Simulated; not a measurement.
Computed results, one entry a study.

## RbBiCl6: relaxing a made-up structure

It takes space group Fm-3m (No. 225, cubic). Conventional cell: a = 11.579 Å, b = 11.579 Å, c = 11.579 Å, α = 90.00°, β = 90.00°, γ = 90.00°. Nearest to Bi lie 6 Cl at 2.49 Å. Nearest to Rb lie 6 Cl at 3.30 Å. Cl has 1 Bi at 2.49 Å and 1 Rb at 3.30 Å nearest. Farther neighbours and most contacts between anions are not listed.

```xyz
8
Lattice="0.0000 5.7893 5.7893 5.7893 0.0000 5.7893 5.7893 5.7893 0.0000" Properties=species:S:1:pos:R:3 pbc="T T T"
Bi    0.0000    0.0000    0.0000
Rb    5.7893    5.7893    5.7893
Cl    9.0879    5.7893    5.7893
Cl    5.7893    9.0879    5.7893
Cl    5.7893    5.7893    2.4906
Cl    2.4906    5.7893    5.7893
Cl    5.7893    2.4906    5.7893
Cl    5.7893    5.7893    9.0879
```

```yaml
method: DFT, r2SCAN, plane-wave PAW, files of the set soft_1, scalar-relativistic, no spin, cell and ions relaxed at zero pressure; PAW set soft_1 (and 1 further level or step)
program: unnamed code
settings_of_one_run: cutoff 500 eV, 5×5×5 k-mesh, Fermi-Dirac occupations, smearing width 0.05 eV, PAW set soft 1
cost: 2 runs, 51 s in all on 4 threads of Arm Neoverse V2, shared host (the runs of this entry)
notes: Spin-orbit coupling is left out, which can matter for elements this heavy.
space_group_relaxed: Fm-3m
conventional_cell: a = 11.579, b = 11.579, c = 11.579 Å; α = 90.0°, β = 90.0°, γ = 90.0°
volume_per_atom: 48.51 Å³ (guess 34.37)
```

RbBiCl6 relaxes to Fm-3m with a = 11.579, b = 11.579 and c = 11.579 Å. The guessed volume was 29 % too small.

[Logs are printed without paths, hosts, clocks, repeated set-up lines and the standing remarks that a program may print on its own settings, such as how far it seeks lower states.]

[Hosts, paths, dates, database ids (printed as entryN), source tags and the programs' standing remarks are cut or masked in the printed files.]
